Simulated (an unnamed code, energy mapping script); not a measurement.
# Spin model of CrN in the zinc-blende structure from collinear orders, part 4 of 4

How strongly do the moments of CrN in the zinc-blende structure couple under PBE+U (3.85 eV)? The plan is to run several orders and fit a Heisenberg model.

PBE with U = 3.85 eV on Cr d, ortho-atomic projectors; plane waves, U on orthogonalised atomic orbitals unless named otherwise, collinear spin, no spin–orbit coupling.

So far. Step 10 (Run 7 (parallel; cell D, 6 atoms)): The run ends ferromagnetic. For each magnetic atom its energy differs from the parallel run of the first cell by -0.24 meV, an error that one common reference would have brought in.

## 12. Order 9: parallel, cell E of 6 atoms

A new cell needs its own zero of energy.

This run holds the same structure in another cell (b 3.247 → 4.592 Å, c 7.953 → 5.624 Å, α 90.0 → 114.1°, β 90.0 → 106.8°, γ 120.0 → 90.0°).

input.yaml reads:

```yaml
crystal:
  lattice:
    - [0.0, -2.295917389, -2.295917389]
    - [-4.591834778, 0.0, 0.0]
    - [2.295917389, 4.591834778, -2.295917389]
  atoms:
    - { symbol: Cr, position: [0.666666667, 0.666666667, 0.333333333], spin: 3.0 }
    - { symbol: Cr, position: [0.333333333, 0.333333333, 0.666666667], spin: 3.0 }
    - { symbol: Cr, position: [0.0, 0.0, 0.0], spin: 3.0 }
    - { symbol: "N", position: [0.166666667, 0.416666667, 0.333333333] }
    - { symbol: "N", position: [0.833333333, 0.083333333, 0.666666667] }
    - { symbol: "N", position: [0.5, 0.75, 0.0] }
magnetization:
  spin_polarized: true
kpoints:
  mp_grid: { grid: [12, 12, 12] }
hamiltonian:
  xc: pbe
  hubbard:
    sites:
      - { species: Cr, l: d, u_eff: 3.85 }
      - { site: 0, l: d, u_eff: 3.85, starting_ns: [{ spin: up, occupation_matrix: cr1_major }, { spin: down, occupation_matrix: cr1_minor }] }
      - { site: 1, l: d, u_eff: 3.85, starting_ns: [{ spin: up, occupation_matrix: cr1_major }, { spin: down, occupation_matrix: cr1_minor }] }
      - { site: 2, l: d, u_eff: 3.85, starting_ns: [{ spin: up, occupation_matrix: cr1_major }, { spin: down, occupation_matrix: cr1_minor }] }
    projectors: ortho-atomic
    occupation_matrices:
      cr1_major:
        matrix:
          - [0.939, 0.0, 0.0, 0.0, 0.0]
          - [0.0, 0.716, 0.0, 0.0, 0.0]
          - [0.0, 0.0, 0.716, 0.0, 0.0]
          - [0.0, 0.0, 0.0, 0.939, 0.0]
          - [0.0, 0.0, 0.0, 0.0, 0.716]
      cr1_minor:
        matrix:
          - [0.068, 0.0, 0.0, 0.0, 0.0]
          - [0.0, 0.145, 0.0, 0.0, 0.0]
          - [0.0, 0.0, 0.145, 0.0, 0.0]
          - [0.0, 0.0, 0.0, 0.068, 0.0]
          - [0.0, 0.0, 0.0, 0.0, 0.145]
scf:
  occupations: { method: fermi_dirac, width: 0.03 }
output:
  eigenvalues: true
```

Launch:

```
> dft run input.yaml --threads 4 --pin off --max-ram 8192MiB --backend cpu --events-out ev --progress --plain --runs-dir out
```

Numbers of over 12 decimals in the logs are rounded to 6 here.

The log of the run:

```text
[...]
Crystal: 6 atoms, lattice volume = 72.614 Å³
Basis set: ecut = 420 eV, 1391 PW (Γ)
Bands: 40, of which v1, the nominal top of the filled ones, is band 29 counted from 1 (28 counted from 0)
Symmetry: 12 space group operations
[...]
k-points: 280 of 1728 (time reversal used)
[...]
Starting moments: Σ|m| = 9 μB on 3 of 6 sites
[...]
k-point 1 ↑: bands = [... 25 lower, 8.5229, 8.6207, 8.8539, 9.0432, 9.1471, 10.6640, 11.0158, 11.4513, ... 7 higher]
  k-point 2 ↑: bands = [... 25 lower, 8.4866, 8.5311, 8.7402, 9.0971, 9.3375, 10.4730, 11.1057, 11.5715, ... 7 higher]
  k-point 279 ↓: bands = [... 25 lower, 14.2257, 14.2257, 14.5467, 15.1359, 15.1359, 15.3617, 15.3617, 15.8089, ... 7 higher]
Occupation matrices written to <dir>
[key lines of the parts left out:]
SCF converged after 18 iterations
Magnetization: 9.0000 μB (33.0000 up, 24.0000 down)
Free energy (F): -11278.926494 eV
Fermi energy:    11.743188 eV
```

Elapsed: 84 s, on 4 threads of Arm Neoverse V1, shared host; peak memory 1.5 GiB; 5.4 min of CPU time.

The run ends ferromagnetic. For each magnetic atom its energy differs from the parallel run of the first cell by -0.27 meV, an error that one common reference would have brought in.

## 13. Uncompensated ++− start in cell E (6 atoms)

This order reverses 6.67 of the 12 neighbours at 3.25 Å, 2.67 of the 6 neighbours at 4.59 Å and 8 of the 24 neighbours at 5.62 Å, counted for an average magnetic atom.

Changes to input.yaml since step 12:

```diff
@@ -8,3 +8,3 @@
     - { symbol: Cr, position: [0.333333333, 0.333333333, 0.666666667], spin: 3.0 }
-    - { symbol: Cr, position: [0.0, 0.0, 0.0], spin: 3.0 }
+    - { symbol: Cr, position: [0.0, 0.0, 0.0], spin: -3.0 }
     - { symbol: "N", position: [0.166666667, 0.416666667, 0.333333333] }
@@ -23,3 +23,3 @@
       - { site: 1, l: d, u_eff: 3.85, starting_ns: [{ spin: up, occupation_matrix: cr1_major }, { spin: down, occupation_matrix: cr1_minor }] }
-      - { site: 2, l: d, u_eff: 3.85, starting_ns: [{ spin: up, occupation_matrix: cr1_major }, { spin: down, occupation_matrix: cr1_minor }] }
+      - { site: 2, l: d, u_eff: 3.85, starting_ns: [{ spin: up, occupation_matrix: cr1_minor }, { spin: down, occupation_matrix: cr1_major }] }
     projectors: ortho-atomic
```

The log of the run:

```text
[...]
Crystal: 6 atoms, lattice volume = 72.614 Å³
Basis set: ecut = 420 eV, 1391 PW (Γ)
Bands: 40, of which v1, the nominal top of the filled ones, is band 29 counted from 1 (28 counted from 0)
Symmetry: 4 space group operations
[...]
k-points: 280 of 1728 (time reversal used)
[...]
Starting moments: Σ|m| = 9 μB on 3 of 6 sites
[...]
k-point 1 ↑: bands = [... 25 lower, 8.9855, 9.4431, 9.6161, 10.3601, 10.8004, 12.0421, 12.5425, 12.9501, ... 7 higher]
  k-point 2 ↑: bands = [... 25 lower, 8.9312, 9.4097, 9.5069, 10.5273, 10.8664, 12.0904, 12.5996, 12.9508, ... 7 higher]
  k-point 279 ↓: bands = [... 25 lower, 10.1348, 10.1487, 11.0716, 11.9753, 13.6584, 13.6755, 14.4073, 14.6742, ... 7 higher]
Occupation matrices written to <dir>
[key lines of the parts left out:]
SCF converged after 21 iterations
Magnetization: 2.4956 μB (29.7478 up, 27.2522 down)
Free energy (F): -11277.924501 eV
Fermi energy:    11.446076 eV
```

Elapsed: 1.7 min, on 4 threads; peak memory 1.5 GiB.

The run ends ferrimagnetic, 334.33 meV a magnetic atom above the parallel order of its cell, a difference that unlike orbital or electronic states can set, not exchange alone (energies taken at zero occupation width, not the printed F).

## 14. From energies to couplings

Each energy difference is a sum of couplings weighted by the pairs that the order reverses. A few near shells are fitted to the differences by least squares. Energies are those extrapolated to zero occupation width, not the free energies F.

Energies from the parallel order of the same cell:

```csv
order,atoms,energy (meV a magnetic atom),moments (μB),moments kept as typed,"opposed neighbours at 3.25, 4.59, 5.62 Å"
parallel in cell A,4,0.00,2.71,yes,"0, 0, 0"
compensated +− in cell A,4,283.44,2.46,yes,"6, 6, 12"
parallel in cell B,4,0.00,2.71,yes,"0, 0, 0"
compensated +− in cell B,4,391.06,2.34,yes,"8, 0, 16"
parallel in cell C,6,0.00,2.71,yes,"0, 0, 0"
uncompensated ++− in cell C,6,260.36,2.38 to 2.50,yes,"5.33, 1.33, 16"
parallel in cell D,6,0.00,2.71,yes,"0, 0, 0"
uncompensated ++− in cell D,6,182.14,2.45 to 2.60,yes,"4, 4, 12"
parallel in cell E,6,0.00,2.71,yes,"0, 0, 0"
uncompensated ++− in cell E,6,334.33,2.40,yes,"6.67, 2.67, 8"
```

The Heisenberg fit (each pair counts twice, positive J is ferromagnetic):

```csv
pair,distance (Å),neighbours,J (meV)
Cr–Cr,3.25,12,25.8
Cr–Cr,4.59,6,-1.09
Cr–Cr,5.62,24,-0.625
Cr–Cr,6.49,12,0.472
```

## 15. Outcome

| Property | Result |
| --- | --- |
| couplings | not to be trusted |

In words: Between the runs the occupations of the corrected shell change by more than 0.2 electrons in one orbital, or the parallel runs differ in their moments. Whether a run was caught in another orbital state or the shell answers to the reversal itself, the energy differences hold more than the exchange of fixed moments, so a Heisenberg reading is in doubt. The cell was built from a prototype and relaxed; a distortion that needs a larger cell, or another structure that the compound may prefer, is not captured.

22 further runs of the session are left out of this account and of its counts and ranges: runs hit by known faults of a program or its files, repeats, responses too ill-conditioned to give a U, cells squeezed past sense, harmless faults, or fits whose shells could not be counted again from the structure.

[Logs and program files are shortened in this print: banners, set-up blocks, solver, clock and traceback lines can be left out without a mark of their own.]

[Logs are printed without paths, hosts, clocks, repeated set-up lines and the standing remarks that a program may print on its own settings, such as how far it seeks lower states.]

[Hosts, paths, dates, database ids (printed as entryN), source tags and the programs' standing remarks are cut or masked in the printed files.]

[Where a cell is said to come from a database of computed structures, the database is the Materials Project.]
